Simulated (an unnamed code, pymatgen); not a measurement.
**Powder patterns of Al2CoW2 with pymatgen**

Wanted: positions, intensities and indices of the lines of Al2CoW2. A made-up structure: cell and coordinates come from a PBEsol relaxation of a made-up starting structure.

Library: pymatgen 2026.9.24; kinematic powder neutron diffraction, constant wavelength, bound coherent scattering lengths of natural elements, Lorentz factor 1/(sin² θ cos θ), nuclear scattering alone.

## Run 1: neutrons of λ = 1.494 Å

sample.cif:

```cif
data_sample
_cell_length_a 3.59101
_cell_length_b 5.04719
_cell_length_c 7.63996
_cell_angle_alpha 90.0000
_cell_angle_beta 90.0000
_cell_angle_gamma 90.0000
_space_group_name_H-M_alt 'Immm'
_space_group_IT_number 71
loop_
_space_group_symop_operation_xyz
  'x,y,z'
  '-x,-y,-z'
  '-x,-y,z'
  'x,y,-z'
  'x,-y,-z'
  '-x,y,z'
  '-x,y,-z'
  'x,-y,z'
  'x+1/2,y+1/2,z+1/2'
  '-x+1/2,-y+1/2,-z+1/2'
  '-x+1/2,-y+1/2,z+1/2'
  'x+1/2,y+1/2,-z+1/2'
  'x+1/2,-y+1/2,-z+1/2'
  '-x+1/2,y+1/2,z+1/2'
  '-x+1/2,y+1/2,-z+1/2'
  'x+1/2,-y+1/2,z+1/2'
loop_
_atom_site_label
_atom_site_type_symbol
_atom_site_fract_x
_atom_site_fract_y
_atom_site_fract_z
_atom_site_occupancy
  W1 W 0.000000 0.500000 0.20187 1
  Co1 Co 0.000000 0.000000 0.000000 1
  Al1 Al 0.500000 0.73677 0.000000 1
```

Contents of run.py:

```python
from pymatgen.analysis.diffraction.neutron import NDCalculator
from pymatgen.io.cif import CifParser

s = CifParser("sample.cif", occupancy_tolerance=1.01).parse_structures(primitive=False)[0]
print(s.composition.formula, "|", len(s), "sites | density %.3f g/cm^3" % s.density)
calc = NDCalculator(wavelength=1.494)
pat = calc.get_pattern(s, two_theta_range=(5, 80))
print("2theta      d       I   hkl x multiplicity")
for tt, d, i, hkls in zip(pat.x, pat.d_hkls, pat.y, pat.hkls):
    if i >= 2:
        print("%7.3f %7.4f %7.2f  " % (tt, d, i) + " ".join("(" + " ".join(map(str, h["hkl"])) + ")x%d" % h["multiplicity"] for h in hkls))
```

```console
$ python run.py
```

```text
Al4 Co2 W4 | 10 sites | density 11.526 g/cm^3
2theta      d       I   hkl x multiplicity
 29.582  2.9260   28.16  (1 1 0)x4
 34.436  2.5236    6.99  (0 2 0)x2
 37.518  2.3229  100.00  (1 1 2)x8
 38.362  2.2736   36.00  (0 1 3)x4
 41.558  2.1056   51.55  (0 2 2)x4
 42.151  2.0773   48.30  (1 0 3)x4
 44.020  1.9932   91.34  (1 2 1)x8
 46.046  1.9100   23.38  (0 0 4)x2
 49.170  1.7955   46.44  (2 0 0)x2
 58.724  1.5235   15.25  (1 3 0)x4
 61.407  1.4630    5.22  (2 2 0)x4
 61.433  1.4624   10.82  (0 1 5)x4
 63.725  1.4151   26.10  (1 3 2)x8
 64.028  1.4091   30.81  (2 1 3)x8
 64.186  1.4060    4.69  (1 0 5)x4
 64.302  1.4037   23.45  (0 3 3)x4
 66.290  1.3662   48.47  (2 2 2)x8
 69.641  1.3082   24.59  (2 0 4)x4
 71.840  1.2733    9.89  (0 0 6)x2
 72.600  1.2618   24.86  (0 4 0)x2
 74.917  1.2282   98.41  (1 2 5)x8
 79.788  1.1647    5.62  (3 1 0)x4
```

It took 1.6 s on 4 threads of AMD EPYC 7B13 (Zen 3), with other jobs on the host, peak memory 0.17 GiB.

22 lines are printed; the strongest is 112 at 37.52° (d = 2.323 Å).

## Run 2: neutrons of λ = 1.494 Å (absorption by In left out)

Changes to sample.cif:

```diff
@@ -37 +37,2 @@
-  Al1 Al 0.500000 0.73677 0.000000 1
+  Al1 Al 0.500000 0.73677 0.000000 0.5
+  In1 In 0.500000 0.73677 0.000000 0.5
```

```console
$ python run.py
```

```text
Al2 In2 Co2 W4 | 10 sites | density 13.633 g/cm^3
2theta      d       I   hkl x multiplicity
 22.554  3.8200    2.05  (0 0 2)x2
 26.577  3.2499    3.37  (1 0 1)x4
 29.582  2.9260   26.46  (1 1 0)x4
 34.436  2.5236    5.26  (0 2 0)x2
 37.518  2.3229   96.30  (1 1 2)x8
 38.362  2.2736   33.98  (0 1 3)x4
 41.558  2.1056   54.16  (0 2 2)x4
 42.151  2.0773   50.91  (1 0 3)x4
 44.020  1.9932   96.06  (1 2 1)x8
 46.046  1.9100   24.50  (0 0 4)x2
 49.170  1.7955   47.21  (2 0 0)x2
 55.519  1.6038    2.00  (1 2 3)x8
 58.724  1.5235   15.05  (1 3 0)x4
 61.407  1.4630    3.93  (2 2 0)x4
 61.433  1.4624   10.46  (0 1 5)x4
 63.725  1.4151   24.05  (1 3 2)x8
 64.028  1.4091   29.08  (2 1 3)x8
 64.186  1.4060    3.50  (1 0 5)x4
 64.302  1.4037   22.95  (0 3 3)x4
 66.290  1.3662   50.92  (2 2 2)x8
 69.641  1.3082   25.77  (2 0 4)x4
 71.840  1.2733   10.45  (0 0 6)x2
 72.600  1.2618   25.22  (0 4 0)x2
 74.917  1.2282  100.00  (1 2 5)x8
 79.788  1.1647    5.28  (3 1 0)x4
```

Time and hardware: 1.6 s on 4 threads of AMD EPYC 7B13 (Zen 3), with other jobs on the host, peak memory 0.17 GiB.

25 lines are printed; the strongest is 125 at 74.92° (d = 1.228 Å), with In in place of Al, at the fixed cell, x = 0.5.

**Reading.** The cell of run 1 is orthorhombic, Immm. All indices obey h+k+l=2n, so the lattice is body-centred (I). The space group sets no further condition on zones or rows. Absences alone leave I222, I2_12_12_1, I2mm, Im2m, Imm2 and Immm; intensities must choose among them.

[Logs are printed without paths, hosts, clocks, repeated set-up lines and the standing remarks that a program may print on its own settings, such as how far it seeks lower states.]

[A formula made up here can match a known compound.]
